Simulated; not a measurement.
**Au wire along [110], 2 atoms a period: bands by functional and under strain**

Wanted: the relaxed geometry and the bands of the Au wire along [110], 2 atoms a period.

Calculated with an electronic-structure code; DFT PBE, plane waves, PAW; relaxation of a wire's period, in the first sound run; inputs show where later runs differ.

**1. Starting point**

The cell holds 2 atoms: 2 Au. Its edges and angles: a = 8.880 Å, b = 8.271 Å, c = 2.942 Å, α = 90.0°, β = 90.0°, γ = 90.0°. Vacuum lies along a and b. The structure's axis is c.

**2. The relaxed wire**

Band widths follow the bond lengths, so the wire is relaxed first. The atoms and the third cell vector are free; the box across stays fixed as vacuum. A Fermi-Dirac smearing is set since the result may be a metal. The pressure printed is a third of the stress's trace over the whole box, vacuum included; only the stress along the axis is relaxed.

input.yaml reads:

```yaml
crystal:
  lattice:
    - [8.88, 0.0, 0.0]
    - [0.0, 8.271, 0.0]
    - [0.0, 0.0, 2.9415642097]
  atoms:
    - { symbol: Au, position: [0.382882883, 0.41107484, 0.0] }
    - { symbol: Au, position: [0.617117117, 0.588898816, 0.5] }
kpoints:
  mp_grid: { grid: [1, 1, 28] }
scf:
  occupations: { method: fermi_dirac, width: 0.05 }
hamiltonian:
  xc: pbe
relax:
  cell: { fix: [a, b, alpha, beta, gamma] }
  max_steps: 60
```

Run with:

```console
> dft run input.yaml --threads 8 --pin off --max-ram 16384MiB --backend cpu --events-out ev --progress --plain --runs-dir out
```

Numbers of over 12 decimals in the logs are rounded to 6 here.

Output:

```text
Engine: dft, aarch64-unknown-linux-gnu
Pseudopotentials: kind: paw
Pseudopotential: Au, paw, valence charge 19, recommended cutoff 420 eV (normal), Au.paw
Functional definition: PBE
  parameter kappa = 0.804
  parameter beta = 0.066725
  exchange = pbe_x(kappa = kappa, mu = beta*pi^2/3)
  correlation = pbe_c(beta = beta)
Crystal: 2 atoms, lattice volume = 216.048 Å³
Basis set: ecut = 420 eV, 4191 PW (Γ), exchange–correlation on 120×120×40 points (8 copies of the dense FFT grid, shifted against one another)
Bands: 23, of which v1, the nominal top of the filled ones, is band 19 counted from 1 (18 counted from 0)
Symmetry: 4 space group operations
Space group: P21/m (ITA 11), of the structure as read, at distance tolerance 6.0e-5 Å
k-points: 15 of 28
Non-local potential: Au, projectors of the file, l = 0: 3, l = 1: 2, l = 2: 2, l = 3: 1
PAW form: soft (Blöchl's): semilocal exchange-correlation on the pseudo side does not see the compensation charge
PAW one-centre angular grid: Au, 590 points (default); XC on 64 Gauss nodes
Initial density: superposition of atomic densities (neutral atoms: chi_scale 0, normalization atom), corrected by the library's trained network
Initial wavefunctions: pseudopotential atomic-orbital guess
Functional: x = pbe(κ = 0.804, μ = 0.219515), c = pbe(β = 0.066725)
SCF iter   1: F=—  HF=-26296.321066 eV  |F-HF|=—  |Δ(HF+E_count)|=         —  Δρ=1.56e-3  dr2=1.03e-2  ethr=1.77e-3  ⟨swp⟩=5.7  Hψ=1628  notcnv=0
preconditioner: auto → LDOS  [insulator: Δε(μ)=0.154 eV  Ē_g=6.158 eV  σ=0.050 eV  W_gap=0.65  n_scr=20 (ndim 8)  ℏωp=11.8 eV  f_vac=0.680  D(μ)=1.05/eV (n_scr^D=4)  ε∞_Penn≈4.7  β→1.0]
SCF iter   2: F=—  HF=-26296.323003 eV  |F-HF|=—  |Δ(HF+E_count)|=   1.94e-3  Δρ=1.62e-3  dr2=1.22e-2  ethr=2.70e-5  ⟨swp⟩=3.3  Hψ=836  notcnv=0  defer=2
SCF iter   3: F=—  HF=-26296.320494 eV  |F-HF|=—  |Δ(HF+E_count)|=   2.51e-3  Δρ=4.37e-4  dr2=1.10e-3  ethr=2.70e-5  ⟨swp⟩=2.0  Hψ=566  notcnv=0  defer=2
SCF iter   4: F=—  HF=-26296.320234 eV  |F-HF|=—  |Δ(HF+E_count)|=   2.60e-4  Δρ=1.16e-4  dr2=4.65e-5  ethr=2.90e-6  ⟨swp⟩=2.0  Hψ=509  notcnv=0  defer=2
SCF iter   5: F=—  HF=-26296.320184 eV  |F-HF|=—  |Δ(HF+E_count)|=   5.04e-5  Δρ=4.57e-5  dr2=6.36e-6  ethr=1.22e-7  ⟨swp⟩=2.2  Hψ=547  notcnv=0  defer=2
SCF iter   6: F=—  HF=-26296.320183 eV  |F-HF|=—  |Δ(HF+E_count)|=   9.48e-7  Δρ=1.07e-5  dr2=2.58e-7  ethr=1.67e-8  ⟨swp⟩=2.3  Hψ=521  notcnv=0  defer=2
SCF iter   7: F=-26296.320183 eV  HF=-26296.320183 eV  |F-HF|=1.39e-8  |Δ(HF+E_count)|=   1.54e-7  Δρ=1.89e-6  dr2=8.22e-9  ethr=2.63e-10  ⟨swp⟩=5.0  Hψ=1234  notcnv=0
SCF 1 converged in 7 iterations: F = -26296.320183 eV  dr2 = 8.22e-9
  greatest PAW one-centre occupation: 1.000 electrons in one spin orbital (limit 2), on the Au atom at site 1 (counted from 0), in its partial waves of l = 0
relax step   1: F+E_penalty+E_count = -26296.32018309 eV  Δ(F+E_penalty+E_count) = +0.000e0 eV  max|allowed force component| = 7.949e-1 eV/Å  Δτ_max = 0.0000 Å  P = -2.120 GPa  Ω = 216.048 Å³  fix = [a, b, alpha, beta, gamma]  reactions: a -1.215, b -0.638 GPa; gamma +0.872 GPa/rad  (7 SCF iters, dr2 threshold 1.00e-7 eV, accepted)
Crystal: 2 atoms, lattice volume = 205.481 Å³
Basis set: ecut = 420 eV, 4047 PW (Γ), exchange–correlation on 120×120×40 points (8 copies of the dense FFT grid, shifted against one another)
Initial density: handed on by an earlier stage of this run
Initial wavefunctions: those handed on with the density
iter 1 solved again at ethr=1.11e-4 eV; its pass at ethr=3.10e-3 eV (dr2=4.21e-2 eV) is discarded
SCF iter   1: F=—  HF=-26296.677785 eV  |F-HF|=—  |Δ(HF+E_count)|=         —  Δρ=5.09e-3  dr2=4.27e-2  ethr=1.11e-4  ⟨swp⟩=1.2  Hψ=2018  notcnv=0
preconditioner: auto → LDOS  [insulator: Δε(μ)=0.126 eV  Ē_g=6.642 eV  σ=0.050 eV  W_gap=0.56  n_scr=20 (ndim 8)  ℏωp=12.2 eV  f_vac=0.690  D(μ)=1.16/eV (n_scr^D=4)  ε∞_Penn≈4.3  β→1.0]
SCF iter   2: F=—  HF=-26296.676905 eV  |F-HF|=—  |Δ(HF+E_count)|=   8.81e-4  Δρ=4.10e-3  dr2=3.55e-2  ethr=1.11e-4  ⟨swp⟩=2.5  Hψ=647  notcnv=0
SCF iter   3: F=—  HF=-26296.668292 eV  |F-HF|=—  |Δ(HF+E_count)|=   8.61e-3  Δρ=6.29e-4  dr2=9.15e-4  ethr=9.34e-5  ⟨swp⟩=2.0  Hψ=598  notcnv=0
SCF iter   4: F=—  HF=-26296.668126 eV  |F-HF|=—  |Δ(HF+E_count)|=   1.66e-4  Δρ=1.31e-4  dr2=3.26e-5  ethr=2.41e-6  ⟨swp⟩=2.1  Hψ=547  notcnv=0
SCF iter   5: F=—  HF=-26296.668148 eV  |F-HF|=—  |Δ(HF+E_count)|=   2.24e-5  Δρ=5.23e-5  dr2=1.22e-5  ethr=8.58e-8  ⟨swp⟩=2.3  Hψ=554  notcnv=0
SCF iter   6: F=—  HF=-26296.668147 eV  |F-HF|=—  |Δ(HF+E_count)|=   7.99e-7  Δρ=1.53e-5  dr2=5.44e-7  ethr=3.22e-8  ⟨swp⟩=2.0  Hψ=510  notcnv=0
SCF iter   7: F=-26296.668148 eV  HF=-26296.668148 eV  |F-HF|=1.19e-8  |Δ(HF+E_count)|=   1.67e-7  Δρ=3.22e-6  dr2=2.52e-8  ethr=5.26e-10  ⟨swp⟩=5.0  Hψ=1275  notcnv=0
SCF 2 converged in 7 iterations: F = -26296.668148 eV  dr2 = 2.52e-8
relax step   2: F+E_penalty+E_count = -26296.66814763 eV  Δ(F+E_penalty+E_count) = -3.480e-1 eV  max|allowed force component| = 3.159e-1 eV/Å  Δτ_max = 0.1246 Å  P = -0.517 GPa  Ω = 205.481 Å³  energy of the carried Pulay correction = +5.755e-4 eV  fix = [a, b, alpha, beta, gamma]  reactions: a +0.476, b +0.212 GPa; gamma -0.320 GPa/rad  (7 SCF iters, dr2 threshold 2.00e-7 eV, accepted)
Crystal: 2 atoms, lattice volume = 194.944 Å³
Basis set: ecut = 420 eV, 3839 PW (Γ), exchange–correlation on 120×120×40 points (8 copies of the dense FFT grid, shifted against one another)
iter 1 solved again at ethr=2.31e-5 eV; its pass at ethr=3.10e-3 eV (dr2=8.76e-3 eV) is discarded
SCF iter   1: F=—  HF=-26296.778783 eV  |F-HF|=—  |Δ(HF+E_count)|=         —  Δρ=2.62e-3  dr2=8.47e-3  ethr=2.31e-5  ⟨swp⟩=2.7  Hψ=2252  notcnv=0
preconditioner: auto → Resta (q_TF=auto, 2.077 Å⁻¹)  ε∞=4.2  [insulator: Δε(μ)=0.220 eV  Ē_g=6.967 eV  σ=0.050 eV  W_gap=0.80  n_scr=24 (ndim 8)  ℏωp=12.5 eV  f_vac=0.685  D(μ)=0.52/eV (n_scr^D=0)  ε∞_Penn≈4.2  vacuum switching on, ρ_ref=3.5e-3 e/Å³]
SCF iter   2: F=—  HF=-26296.777236 eV  |F-HF|=—  |Δ(HF+E_count)|=   1.55e-3  Δρ=1.20e-3  dr2=9.80e-4  ethr=2.23e-5  ⟨swp⟩=2.3  Hψ=533  notcnv=0
SCF iter   3: F=—  HF=-26296.777206 eV  |F-HF|=—  |Δ(HF+E_count)|=   2.94e-5  Δρ=3.99e-4  dr2=1.48e-4  ethr=2.58e-6  ⟨swp⟩=1.7  Hψ=550  notcnv=0
SCF iter   4: F=—  HF=-26296.777235 eV  |F-HF|=—  |Δ(HF+E_count)|=   2.83e-5  Δρ=4.87e-5  dr2=3.97e-6  ethr=3.90e-7  ⟨swp⟩=2.5  Hψ=538  notcnv=0
SCF iter   5: F=-26296.777233 eV  HF=-26296.777233 eV  |F-HF|=3.56e-8  |Δ(HF+E_count)|=   1.64e-6  Δρ=8.06e-6  dr2=1.00e-7  ethr=5.26e-10  ⟨swp⟩=3.9  Hψ=1553  notcnv=0
SCF 3 converged in 5 iterations: F = -26296.777233 eV  dr2 = 1.00e-7
relax step   3: F+E_penalty+E_count = -26296.77723292 eV  Δ(F+E_penalty+E_count) = -1.091e-1 eV  max|allowed force component| = 6.693e-2 eV/Å  Δτ_max = 0.0467 Å  P = +0.095 GPa  Ω = 194.944 Å³  energy of the carried Pulay correction = +1.179e-3 eV  fix = [a, b, alpha, beta, gamma]  reactions: a +0.126, b +0.036 GPa; gamma -0.068 GPa/rad  (5 SCF iters, dr2 threshold 2.00e-7 eV, accepted)
[...]
relax step   4: F+E_penalty+E_count = -26296.77758259 eV  Δ(F+E_penalty+E_count) = -3.497e-4 eV  max|allowed force component| = 3.531e-2 eV/Å  Δτ_max = 0.0088 Å  P = -0.063 GPa  Ω = 195.315 Å³  energy of the carried Pulay correction = +1.157e-3 eV  fix = [a, b, alpha, beta, gamma]  reactions: a -0.039, b -0.047 GPa; gamma +0.049 GPa/rad  (5 SCF iters, dr2 threshold 2.00e-7 eV, accepted)
[...]
relax step   5: F+E_penalty+E_count = -26296.77783938 eV  Δ(F+E_penalty+E_count) = -2.568e-4 eV  max|allowed force component| = 2.647e-3 eV/Å  Δτ_max = 0.0193 Å  P = -0.002 GPa  Ω = 195.108 Å³  energy of the carried Pulay correction = +1.169e-3 eV  fix = [a, b, alpha, beta, gamma]  reactions: a +0.012, b -0.020 GPa; gamma +0.012 GPa/rad  (5 SCF iters, dr2 threshold 7.79e-8 eV, accepted)
[...]
relax step   6: F+E_penalty+E_count = -26296.77787592 eV  Δ(F+E_penalty+E_count) = -3.654e-5 eV  max|allowed force component| = 2.112e-3 eV/Å  Δτ_max = 0.0137 Å  P = +0.002 GPa  Ω = 195.110 Å³  energy of the carried Pulay correction = +1.169e-3 eV  fix = [a, b, alpha, beta, gamma]  reactions: a +0.017, b -0.017 GPa; gamma +0.008 GPa/rad  (8 SCF iters, accepted)
[...]
relax step   7: F+E_penalty+E_count = -26296.77791066 eV  Δ(F+E_penalty+E_count) = -3.473e-5 eV  max|allowed force component| = 1.280e-2 eV/Å  Δτ_max = 0.0530 Å  P = -0.012 GPa  Ω = 195.089 Å³  energy of the carried Pulay correction = +1.171e-3 eV  fix = [a, b, alpha, beta, gamma]  reactions: a -0.008, b -0.030 GPa; gamma +0.026 GPa/rad  (9 SCF iters, accepted)
[...]
relax step   8: F+E_penalty+E_count = -26296.77792578 eV  Δ(F+E_penalty+E_count) = -1.512e-5 eV  max|allowed force component| = 7.256e-4 eV/Å  Δτ_max = 0.0181 Å  P = -0.003 GPa  Ω = 195.139 Å³  energy of the carried Pulay correction = +1.168e-3 eV  fix = [a, b, alpha, beta, gamma]  reactions: a +0.014, b -0.016 GPa; gamma +0.009 GPa/rad  (6 SCF iters, dr2 threshold 1.02e-8 eV, accepted)
Basis set: ecut = 420 eV, 3847 PW (Γ), exchange–correlation on 120×120×36 points (8 copies of the dense FFT grid, shifted against one another)
Initial wavefunctions: pseudopotential atomic-orbital guess (no wavefunctions were taken with the density)
iter 1 solved again at ethr=4.20e-7 eV; its pass at ethr=3.10e-3 eV (dr2=1.60e-4 eV) is discarded
SCF iter   1: F=—  HF=-26296.776528 eV  |F-HF|=—  |Δ(HF+E_count)|=         —  Δρ=1.38e-4  dr2=5.55e-6  ethr=4.20e-7  ⟨swp⟩=3.3  Hψ=2539  notcnv=0
SCF iter   2: F=—  HF=-26296.776523 eV  |F-HF|=—  |Δ(HF+E_count)|=   5.75e-6  Δρ=6.82e-5  dr2=1.25e-6  ethr=1.46e-8  ⟨swp⟩=2.5  Hψ=579  notcnv=0
SCF iter   3: F=—  HF=-26296.776517 eV  |F-HF|=—  |Δ(HF+E_count)|=   5.71e-6  Δρ=9.61e-6  dr2=8.24e-8  ethr=3.28e-9  ⟨swp⟩=2.1  Hψ=560  notcnv=0
SCF iter   4: F=—  HF=-26296.776517 eV  |F-HF|=—  |Δ(HF+E_count)|=   3.13e-8  Δρ=2.64e-6  dr2=3.31e-9  ethr=2.17e-10  ⟨swp⟩=2.5  Hψ=631  notcnv=0
SCF iter   5: F=—  HF=-26296.776517 eV  |F-HF|=—  |Δ(HF+E_count)|=   5.54e-9  Δρ=1.88e-7  dr2=7.71e-11  ethr=8.72e-12  ⟨swp⟩=2.0  Hψ=512  notcnv=0
SCF iter   6: F=-26296.776517 eV  HF=-26296.776517 eV  |F-HF|=1.46e-11  |Δ(HF+E_count)|=  2.18e-11  Δρ=5.56e-8  dr2=7.92e-12  ethr=1.00e-12  ⟨swp⟩=6.7  Hψ=1703  notcnv=0
SCF 9 converged in 6 iterations: F = -26296.776517 eV  dr2 = 7.92e-12
relax step   9: F+E_penalty+E_count = -26296.77651707 eV  Δ(F+E_penalty+E_count) = +1.409e-3 eV  max|allowed force component| = 1.008e-3 eV/Å  Δτ_max = 0.0000 Å  P = -0.002 GPa  Ω = 195.139 Å³  fix = [a, b, alpha, beta, gamma]  reactions: a +0.015, b -0.016 GPa; gamma +0.007 GPa/rad  stress off target by 5.16e-3 GPa on what of the cell is left free  SCF on the basis re-selected at this cell (its energy is not comparable with the rows above)  (6 SCF iters)
basis re-selected at this cell: Δ(F+E_penalty+E_count) = +1.409e-3 eV, ΔP = +0.001 GPa vs the last step (what re-selecting the basis moved, of the pressure what is left beyond the Pulay correction that the steps carried, after the strain that the cell walked since its last selection, with what the two solves' SCF thresholds leave and, on support functions, any second-order correction that the steps lacked; it is no measure of the basis error at this ecutwfc). The dense FFT grid was sized anew with the basis: this SCF ran on 60×60×18 points, the steps before it on 60×60×20, so part of this shift can come from that change (see relax.cell in the input reference). [rest of the remark cut]
SCF converged after 6 iterations
Free energy (F): -26296.776517 eV
Harris-Foulkes:  -26296.776517 eV  (|F-HF|=1.46e-11)
Internal energy: -26296.771559 eV  (E = F + TS)
E sigma→0 (E₀):  -26296.774038 eV
Entropy (-TS):   -0.004958 eV (-2.479 meV/atom)
Fermi energy:    -1.132502 eV
--- Per-component energies (eV) ---
  E_band       = -1181.216639
  E_kinetic    = 1210.603162
  E_local      = -12915.749423  (includes V_loc(G=0)·N_el)
  E_nonlocal   = 149.206489
  E_hartree    = 5823.630404
  E_xc         = -453.274418
  E_vxc        = -546.286076  (∫ρ·V_xc dr)
  E_paw        = -19414.925628  (= ΣΔE_a)
  E_vpaw       = -726.254671  (= ΣTr[D̂ρ^β])
  E_aug_tail   = 0.002833  (compensation charges beyond the density's cutoff)
  E_ewald      = -696.264977
  E_smearing   = -0.004958  (= −TS)
  E_closure    = 0.000000  (closes the sum)
  Σ components = -26296.776517   (vs F -26296.776517, Δ=0.00e0)
--- Forces (eV/Å), atoms counted from 1 ---
  atom   1  Au    -0.00073292    -0.00100769    -0.00000000
  atom   2  Au     0.00073292     0.00100769     0.00000000
  max |Σ_I F_I| component: 0.00e0 eV/Å
--- Stress (GPa, compression-positive) ---
        0.014874      -0.007072      -0.000000
       -0.007072      -0.015728      -0.000000
       -0.000000      -0.000000      -0.005159
  P = ⅓ Tr σ = -0.0020 GPa (-0.020 kbar)
--- Relaxed structure (8 steps of the walk, 8 accepted, 1 SCFs on fresh bases) ---
  F+E_penalty+E_count = -26296.77651707 eV   max|allowed force component| = 1.008e-3 eV/Å   (the final SCF, on the basis selected at the relaxed cell)
  cell:  # Å, volume = 195.1392 Å³
    - [8.88, 0, 0]
    - [0, 8.271, 0]
    - [0, 0, 2.656889]
  atoms:
    - { symbol: Au, position: [0.394451, 0.409100, 0] }
    - { symbol: Au, position: [0.605549, 0.590874, 0.5] }
```

It took 5.7 s on 8 threads of Arm Neoverse V1, shared host; peak memory 0.56 GiB; 40 s of CPU time.

Relaxation path:

```csv
step,energy less that of the first step (eV),largest force component (eV/Å),pressure (GPa),volume (Å³)
1,0.0000,0.7949,-2.12,216.05
2,-0.3480,0.3159,-0.52,205.48
3,-0.4571,0.0669,0.09,194.94
4,-0.4574,0.0353,-0.06,195.32
5,-0.4577,0.0026,0.00,195.11
6,-0.4577,0.0021,0.00,195.11
7,-0.4577,0.0128,-0.01,195.09
8,-0.4577,0.0007,0.00,195.14
9*,-0.4563,0.0010,0.00,195.14
```

Relaxation steps marked * repeat the geometry before them on a plane-wave basis chosen anew for their cell, so energy and pressure can jump there.

The run keeps the 4 symmetry operations that it works with, so distortions that break them were not tested.

```csv
cell as run,before,after,change
c (Å),2.942,2.657,-9.7 %
```

The atoms that moved most (Å, along periodic axes as changes of fractional coordinates times the final cell, across vacuum about the mean position):

| atom | dx | dy | dz | length |
| --- | --- | --- | --- | --- |
| Au1 | 0.103 | -0.016 | 0.000 | 0.104 |
| Au2 | -0.103 | 0.016 | 0.000 | 0.104 |

The relaxed structure:

```xyz
2
Lattice="8.8800 0.0000 0.0000 0.0000 8.2710 0.0000 0.0000 0.0000 2.6569" Properties=species:S:1:pos:R:3
Au    3.5027    3.3837    0.0000
Au    5.3773    4.8871    1.3284
```

Numbers from this step:

```yaml
energy_at_zero_smearing: -26296.7740 eV
cell_length_along_the_wire: 2.657 Å
```

The cell's length comes to 2.657 Å with spin left out.

(Continued in part 2 of 3.)

[Logs are printed without paths, hosts, clocks, repeated set-up lines and the standing remarks that a program may print on its own settings, such as how far it seeks lower states.]

[Hosts, paths, dates, database ids (printed as entryN), source tags and the programs' standing remarks are cut or masked in the printed files.]
